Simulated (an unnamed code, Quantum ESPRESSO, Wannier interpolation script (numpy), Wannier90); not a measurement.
# 2H CoCl2 monolayer in the unnamed code and in Quantum ESPRESSO with Wannier90, part 2 of 3

Aim: run one cell of 2H CoCl2 monolayer through two programs and see how far the Hall conductivities agree.

unnamed code, and Quantum ESPRESSO with Wannier90; PBE, plane waves, spinors with spin–orbit coupling; Wannier interpolation.

So far. Step 4 (Self-consistent run, the unnamed code): The run ends ferromagnetic, in the typed pattern. Step 5 (Topological invariants): The lowest 31 bands and the next ones touch, or come too close for this mesh to tell, so no index of the whole zone is read.

## Step 7: Berry-phase sums

Level of this step: Wannier interpolation of PBE plane-wave DFT on spinors with spin-orbit coupling, norm-conserving fully relativistic potentials; rigid bands, intrinsic parts; majority spin along the axis (Wannier interpolation script (numpy)).

The Berry curvature peaks sharply where spin–orbit coupling splits states near the Fermi energy, so the sum is repeated on finer meshes, and a temperature smooths the occupation step.

A script picks the subspace from the projections, lowers the spread by a short descent, and takes spin and orbital operators from the orthonormalised projections. Pairs of states closer than 0.02 eV are damped in the spin and orbital sums (the key broadening serves the optics alone). Meshes are rounded to multiples of the Wannier mesh, and the results are averaged over the point group, which imposes its zeros and equalities. The tops of the windows are set anew from the energies on the Wannier mesh. The cell holds 15.9 Å along the normal, vacuum included. Logs give S/cm of that cell; tables and results give the sheet's conductance, and components with a current or field along the normal have no meaning. The axis is that of the majority spin, which the programs print as a positive magnetization.

Contents of berry.in:

```
seed = w
model = projections
fermi_energy = -1.18153
temperature = 300
threads = 4
electrons = 23
moments = -0.000 -0.000 2.358  -0.000 0.000 0.231  -0.000 -0.000 0.231
meshes = 55 55 1  120 120 1  180 180 1
reduce_mesh = true
outer_window = -17.77 8.67
frozen_window = -17.77 1.82
subspace_iterations = 15
spread_steps = 150
start = atomic
broadening = 0.05
plane = -0.5 -0.5 -0.0  1 0 0  0 1 0
plane_points = 61
node_window = 0.2
node_mesh = 14
tight_binding_limit = true
bands_file = bands.tsv
path = 0 0 0  0.5 0 0  0.33333333 0.33333333 0  0 0 0
check_window = 1.5
```

The run is started by

```sh
$ python berry.py berry.in
```

What it wrote:

```text
Wannier interpolation of Berry-phase quantities

 bands 52, functions 28, k-points 25 (5 5 1), neighbours 8
 states in the outer window: 39 to 43; frozen: 26 to 26
 subspace: Omega_I = 22.5879 A^2 after 15 iterations; least singular value of the projections 4.67e-01; spread descent 150 steps; share on the trial orbitals 0.9925
 total spread 26.6602 A^2
   n      centre (A)                     spread (A^2)
   1   -0.0002    0.0010    7.9750     2.6773
   2    0.0000    0.0049    7.9750     2.8671
   3   -0.0002    0.0005    7.9750     0.5212
   4    0.0000    0.0018    7.9750     0.5960
   5    0.0001   -0.0008    7.9750     0.4665
   6    0.0000   -0.0028    7.9750     0.5763
[...]
sums are averaged over 12 operations of the point group (6 with time reversal)
 Fermi level of the model for 23 electrons at 300 K: -1.1766 eV (+5 meV from the typed one)

 bands on the path within 1.5 eV of the Fermi level: miss against the run's own, r.m.s. 3.6 meV, largest 12 meV (628 levels)
 model ready after 3 s

 anomalous Hall conductivity at the Fermi level (S/cm)
   mesh            T = 0: yz          zx          xy    |  T: yz          zx          xy       seconds   points summed
   55   55    1          0.0         0.0       114.2  |         0.0         0.0       117.0       1.0      3025
  120  120    1          0.0         0.0       119.6  |         0.0         0.0       118.0       0.9      2725
  180  180    1          0.0         0.0       118.8  |         0.0         0.0       117.8       1.9      5875
 mesh 55 55 1: spin Hall z:xy x:yz y:zx      43.2      -1.4      -3.6; orbital      86.6     -39.0      -5.7; Nernst   0.000   0.000   0.780
 mesh 120 120 1: spin Hall z:xy x:yz y:zx      43.6      -1.4      -3.5; orbital      84.5     -39.1      -4.9; Nernst   0.000   0.000   0.785
 mesh 180 180 1: spin Hall z:xy x:yz y:zx      43.6      -1.4      -3.5; orbital      84.6     -39.1      -4.9; Nernst   0.000   0.000   0.784
 without the off-diagonal position elements, mesh 120 120 1, at T:         0.0         0.0       118.8
 largest part removed by the averaging on the shifted mesh 55 55 1 (noise of model and mesh): ahc 0, shc 0, ohc 2

 at the Fermi level, T = 300 K: states below 23.000, density of states 4.262 /eV a cell
 anomalous Nernst conductivity yz zx xy (A/(m K)):     0.000     0.000     0.784
 plasma energies xx yy zz (eV):    0.903    0.903    0.000
 spin moment of the model (muB):    0.000    0.000    3.006
 orbital moment about the atoms (muB):   0.0000   0.0000   0.3781
 spin Hall conductivity ((hbar/e) S/cm); rows current, columns field
   x         0.0        0.0        0.0
             0.0        0.0       -1.4
             0.0        3.5        0.0
   y         0.0        0.0        1.4
             0.0        0.0        0.0
            -3.5        0.0        0.0
   z         0.0       43.6        0.0
           -43.6        0.0        0.0
             0.0        0.0        0.0
 orbital (atom-centred) Hall conductivity ((hbar/e) S/cm); rows current, columns field
   x         0.0        0.0        0.0
             0.0        0.0      -39.1
             0.0        4.9        0.0
   y         0.0        0.0       39.1
             0.0        0.0        0.0
            -4.9        0.0        0.0
   z         0.0       84.6        0.0
           -84.6        0.0        0.0
             0.0        0.0        0.0
[...]
curvature map on 61 x 61 points: largest |Omega| x y z (A^2)        0.0        0.0       37.8

 touching points of neighbouring bands within 0.2 eV: 0 found (0 s; the search isn't exhaustive)
    k (fractional)              lower band  E-EF (eV)  Chern number

 done after 9 s
```

It took 9.8 s on 4 threads of Arm Neoverse V2, shared host; peak memory 0.14 GiB.

The model follows the run's bands within 1.5 eV of the Fermi energy to 3.6 meV r.m.s. and 12 meV at worst, inside the 50 and 400 meV that were set as limits.

On the meshes from coarse to fine the Hall conductance at 300 K reads 0.482, 0.486 and 0.485 e²/h. The last step changes it by under 1 %, so at the Fermi energy the sum has settled for this model.

On the meshes from coarse to fine the spin Hall component z:xy at 300 K reads 0.178, 0.180 and 0.180 (hbar/e) e²/h. The last step changes it by under 1 %, so at the Fermi energy the sum has settled for this model.

T = 300 K, mesh [180, 180, 1]. Anomalous Hall conductivity, xy against shift of the Fermi energy, zero at the neutral filling:

```csv
shift of the Fermi energy (eV),"anomalous Hall conductivity, xy (e²/h)"
-1.50,-0.836
-1.40,-1.20
-1.30,-0.842
-1.20,-0.191
-1.10,-0.035
-1.00,-0.117
-0.90,-0.185
-0.80,-0.333
-0.65,-0.73
-0.55,-0.364
-0.45,-0.145
-0.35,-0.061
-0.25,0.027
-0.15,0.42
-0.05,0.711
0.00,0.485
0.05,0.274
0.15,0.072
0.25,-0.034
0.35,-0.005
0.45,0.007
0.55,0.27
0.65,0.68
0.80,0.261
0.90,0.266
1.00,0.233
1.10,-0.228
1.20,0.021
1.30,0.001
1.40,0
1.50,0
```

T = 300 K, mesh [180, 180, 1]. Spin Hall conductivity, z:xy against shift of the Fermi energy, zero at the neutral filling:

shift of the Fermi energy (eV), spin Hall conductivity, z:xy ((hbar/e) e²/h) and a bar from the least value:
```
    -1.50      0.408 ########################
    -1.40      0.590 ##############################
    -1.30      0.438 #########################
    -1.20      0.146 ################
    -1.10      0.012 ###########
    -1.00     -0.049 ##########
    -0.90     -0.086 ########
    -0.80     -0.160 ######
    -0.65     -0.347 
    -0.55     -0.174 ######
    -0.45     -0.070 #########
    -0.35     -0.029 ##########
    -0.25      0.011 ###########
    -0.15      0.184 #################
    -0.05      0.282 ####################
     0.00      0.180 #################
     0.05      0.094 ##############
     0.15      0.014 ############
     0.25     -0.030 ##########
     0.35     -0.007 ###########
     0.45      0.001 ###########
     0.55      0.125 ###############
     0.65      0.324 #####################
     0.80      0.125 ###############
     0.90      0.126 ###############
     1.00      0.100 ##############
     1.10     -0.119 #######
     1.20      0.006 ###########
     1.30     -0.002 ###########
     1.40     -0.003 ###########
     1.50     -0.003 ###########
```

## Step 8: SCF on spinors, Quantum ESPRESSO

The second program starts from the same cell and the same pattern of moments (typed as fractions of the valence charge, somewhat larger).

Starting order: parallel moments, majority spin along (0.00, 0.00, 1.00).

Contents of scf.in:

```
&control
  calculation = 'scf', prefix = 'w', outdir = './tmp', pseudo_dir = './pseudo'
/
&system
  ibrav = 0, nat = 3, ntyp = 2
  ecutwfc = 82
  occupations = 'smearing', smearing = 'fd', degauss = 0.003675
  nbnd = 39
  noncolin = .true., lspinorb = .true.
  starting_magnetization(1) = 0.265, angle1(1) = 0.0000, angle2(1) = 0.0000
/
&electrons
  conv_thr = 1e-09, mixing_beta = 0.4, mixing_mode = 'plain', electron_maxstep = 100
/
CELL_PARAMETERS angstrom
 3.37693262 0.00000000 0.00000000
 -1.68846631 2.92450943 0.00000000
 0.00000000 0.00000000 15.95000000
ATOMIC_SPECIES
 Co 1.0 Co.upf
 Cl 1.0 Cl.upf
ATOMIC_POSITIONS crystal
 Co 0.00000000 -0.00000000 0.50000000
 Cl 0.33333333 0.66666667 0.59369651
 Cl 0.33333333 0.66666667 0.40630349
K_POINTS automatic
 7 7 1 0 0 0
```

The run is started by

```sh
$ OMP_NUM_THREADS=1 mpirun -n 4 pw.x -nk 4 -in scf.in > scf.out
```

What it wrote:

```text
[excerpt: banner, timings and solver notes left out]
Program PWSCF v.7.5 starts
     bravais-lattice index     =            0
     lattice parameter (alat)  =       6.3815  a.u.
     unit-cell volume          =    1062.9986 (a.u.)^3
     number of atoms/cell      =            3
     number of atomic types    =            2
     number of electrons       =        31.00
     number of Kohn-Sham states=           39
[...]
Called by *egterg:
     Called by h_psi:
     General routines
     Parallel routines
=------------------------------------------------------------------------------=
   JOB DONE.
=------------------------------------------------------------------------------=
=------------------------------------------------------------------------------=
   JOB DONE.
=------------------------------------------------------------------------------=
[key lines of the parts left out:]
total magnetization       =     0.00    -0.00     3.00 Bohr mag/cell
!    total energy              =    -371.71578668 Ry
the Fermi energy is    -1.1803 ev
convergence has been achieved in  12 iterations
```

Numbers from this step:

```
Fermi energy           : -1.180 eV
magnetization          : 0, 0, 3 μB
absolute magnetization : 3.05 μB
```

The run ends ferromagnetic, in the typed pattern.

## Step 9: States on the Wannier mesh

This interface needs every point of a uniform mesh, without symmetry, and many empty states for the outer window.

Contents of nscf.in:

```
&control
  calculation = 'nscf', prefix = 'w', outdir = './tmp', pseudo_dir = './pseudo', verbosity = 'low'
/
&system
  ibrav = 0, nat = 3, ntyp = 2
  ecutwfc = 82
  occupations = 'smearing', smearing = 'fd', degauss = 0.003675
  nbnd = 102
  noncolin = .true., lspinorb = .true.
  starting_magnetization(1) = 0.265, angle1(1) = 0.0000, angle2(1) = 0.0000
  nosym = .true., noinv = .true.
/
&electrons
  conv_thr = 1e-09, mixing_beta = 0.4, mixing_mode = 'plain', electron_maxstep = 100, diago_full_acc = .true.
/
CELL_PARAMETERS angstrom
 3.37693262 0.00000000 0.00000000
 -1.68846631 2.92450943 0.00000000
 0.00000000 0.00000000 15.95000000
ATOMIC_SPECIES
 Co 1.0 Co.upf
 Cl 1.0 Cl.upf
ATOMIC_POSITIONS crystal
 Co 0.00000000 -0.00000000 0.50000000
 Cl 0.33333333 0.66666667 0.59369651
 Cl 0.33333333 0.66666667 0.40630349
K_POINTS crystal
25
 0.0000000000 0.0000000000 0.0000000000 0.04000000
 0.0000000000 0.2000000000 0.0000000000 0.04000000
 0.0000000000 0.4000000000 0.0000000000 0.04000000
 ... (the rest of the uniform mesh)
```

The run is started by

```sh
$ OMP_NUM_THREADS=1 mpirun -n 4 pw.x -nk 4 -in nscf.in > nscf.out
```

What it wrote:

```text
[excerpt: banner, timings and solver notes left out]
[banner, memory and clock lines left out]
     bravais-lattice index     =            0
     lattice parameter (alat)  =       6.3815  a.u.
     unit-cell volume          =    1062.9986 (a.u.)^3
     number of atoms/cell      =            3
     number of atomic types    =            2
     number of electrons       =        31.00
     number of Kohn-Sham states=          102
     kinetic-energy cutoff     =      82.0000  Ry
     charge density cutoff     =     328.0000  Ry
[...]
13.4516  13.4989  13.5152  13.6229  13.9413  14.0424  14.3986  14.4927
    14.5815  14.8194  14.8615  14.9254  14.9513  15.0020  15.2855  15.3681
    16.1638  16.3743  16.9969  17.2313  17.2734  17.3087  17.3808  17.4470
    18.1679  18.2845  18.3457  18.4746  18.4971  18.6761  19.9366  20.1024
    20.6013  20.6383  20.7186  20.7950  20.8259  20.9100
     the Fermi energy is    -1.1823 ev
     (compare with:    -1.1803 eV, computed in scf)
     XML data file, pseudopotentials, collected wavefunctions
```

## Step 10: Overlaps, projections and spin matrices

Overlaps between neighbouring points give spreads and the position operator; the spin matrices serve the spin current.

Contents of pw2wan.in:

```
&inputpp
  outdir = './tmp', prefix = 'w', seedname = 'w'
  write_mmn = .true., write_amn = .true., write_spn = .true., spn_formatted = .true.
/
```

The run is started by

```sh
$ OMP_NUM_THREADS=1 mpirun -n 4 pw2wannier90.x -in pw2wan.in > pw2wannier90.out
```

What it wrote:

```text
[excerpt: banner, timings and solver notes left out]
[banner, memory and clock lines left out]
     Reading nscf_save data
     ./tmp/w.save/
     IMPORTANT: XC functional enforced from input :
     Exchange-correlation= PBE
                           (   1   4   3   4   0   0   0)
     Any further DFT definition will be discarded
     Please, verify this is what you really want
     Reading collected, re-writing distributed wavefunctions
      Spin CASE ( non-collinear )
  Wannier mode is: standalone
  -----------------
  *** Reading nnkp
  -----------------
[...]
0.000000    0.000000    2.361611  2  1  1    1.000000
[... cut ...]
  *** Compute  A projections
  Number of local k points =       25
  AMN calculated
  ---------------
  *** Compute  M
  ---------------
  Number of local k points =       25
  MMN calculated
  ------------------
  *** Compute  Spin
  ------------------
  Number of local k points =       25
  SPIN calculated
  *** Orbital terms are not computed
  *** SHC terms are not computed
  ----------------
  *** Write bands
  ----------------
  *** Plot info is not printed
  *** Parity info is not printed
  ------------
  *** Stop pp
  ------------
     Internal routines:
     Internal routines:
```

## Step 11: Wannier90

The subspace is chosen for smoothness across the zone with the frozen states kept; with no localisation steps the functions are the projections of the trial orbitals on that subspace.

Contents of w.win:

```
num_wann = 28
num_bands = 94
exclude_bands = 1-8
dis_win_max = 20.1
dis_froz_max = 1.82
dis_num_iter = 100
dis_conv_tol = 1e-7
dis_mix_ratio = 0.8
num_iter = 0
conv_tol = 1e-6
conv_window = 4
num_print_cycles = 50
guiding_centres = true
spinors = true
spn_formatted = true
write_u_matrices = true
begin projections
f=0.000000,-0.000000,0.500000:s;d
f=0.333333,0.666667,0.593697:s;p
f=0.333333,0.666667,0.406303:s;p
end projections
begin unit_cell_cart
ang
 3.37693262 0.00000000 0.00000000
 -1.68846631 2.92450943 0.00000000
 0.00000000 0.00000000 15.95000000
end unit_cell_cart
begin atoms_frac
Co 0.00000000 -0.00000000 0.50000000
Cl 0.33333333 0.66666667 0.59369651
Cl 0.33333333 0.66666667 0.40630349
end atoms_frac
mp_grid = 5 5 1
begin kpoints
 0.0000000000 0.0000000000 0.0000000000
 0.0000000000 0.2000000000 0.0000000000
 0.0000000000 0.4000000000 0.0000000000
 ... (the rest of the uniform mesh)
end kpoints
```

The run is started by

```sh
$ OMP_NUM_THREADS=1 mpirun -n 4 wannier90.x w > wannier90.out
```

What it wrote:

```text
[excerpt: banners, tables of k-points and intermediate centres left out]
                                    SYSTEM
                                    ------
                              Lattice Vectors (Ang)
                    a_1     3.376933   0.000000   0.000000
                    a_2    -1.688466   2.924509   0.000000
                    a_3     0.000000   0.000000  15.950000
                   Unit Cell Volume:     157.52015  (Ang^3)
                        Reciprocal-Space Vectors (Ang^-1)
                    b_1     1.860619   1.074229  -0.000000
[...]
 All done: wannier90 exiting
```

This step gave:

```
gauge-invariant spread : 20.58 Å²
diagonal spread        : 0.01282 Å²
off-diagonal spread    : 7.381 Å²
total spread           : 27.98 Å²
```

Interpolated by postw90 (geninterp) along a path through the zone, the model misses the run's bands near the Fermi energy by 3.3 meV r.m.s. (16 meV at most).

(Part 2 of 3 ends here.)

[Logs and program files are shortened in this print: banners, set-up blocks, solver, clock and traceback lines can be left out without a mark of their own.]

[Logs are printed without paths, hosts, clocks, repeated set-up lines and the standing remarks that a program may print on its own settings, such as how far it seeks lower states.]

[Hosts, paths, dates, database ids (printed as entryN), source tags and the programs' standing remarks are cut or masked in the printed files.]

[Where a cell is said to come from a database of computed structures, the database is the Materials Project.]

[Lattice constants of own cells that a recipe calls measured were typed without a cited source.]
